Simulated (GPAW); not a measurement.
Two runs on BeSe (honeycomb monolayer).

The cell holds 2 atoms: 1 Be and 1 Se. Cell: a = 3.618 Å, b = 3.618 Å, c = 11.400 Å, α = 90.0°, β = 90.0°, γ = 120.0°. Vacuum lies along c.

```
Be Se
1.0
     3.61779    0.00000    0.00000
    -1.80889    3.13310    0.00000
     0.00000    0.00000   11.40000
Be Se
1 1
Direct
  0.33333 0.66667 0.49980
  0.66667 0.33333 0.50020
```

The structure was relaxed with LDA. The runs that relaxed it are not among those shown.

The first (GPAW, one-shot HSE06 on LDA, PAW, 12×12×1 mesh, static) moved the gap on the mesh from 3.84 eV to 4.94 eV.

Q: What gap does the second give (GPAW, one-shot Hartree-Fock on LDA, PAW, 12×12×1 mesh, static)?

10.62 eV, that is +5.68 eV from the first. Without screening, exchange opens the gap far too much.

Measured cost of this study's runs, whether or not they are used above (GPAW, BeSe, 2 atoms, k-mesh 12×12×1, cutoff 600 eV), all on 8 MPI ranks of AMD EPYC 7R43 (Zen 3), shared host:

| run | level | wall time |
| --- | --- | --- |
| SCF | LDA | 7.1 s |
| hybrid levels | HSE06 on LDA | 5.4 s |
| hybrid levels | Hartree-Fock on LDA | 9.5 s |

Each time is that of one step. Some steps read the files of earlier runs, which need not all be listed here.

[Paths, hosts, dates, memory and timing lines, banners, echoed tables and standing remarks are left out of the program output.]

[Logs are printed without paths, hosts, clocks, repeated set-up lines and the standing remarks that a program may print on its own settings, such as how far it seeks lower states.]

[Runs of the session that timed out or met a known fault of the program may be left out.]

[Hosts, paths, dates, database ids (printed as entryN), source tags and the programs' standing remarks are cut or masked in the printed files.]
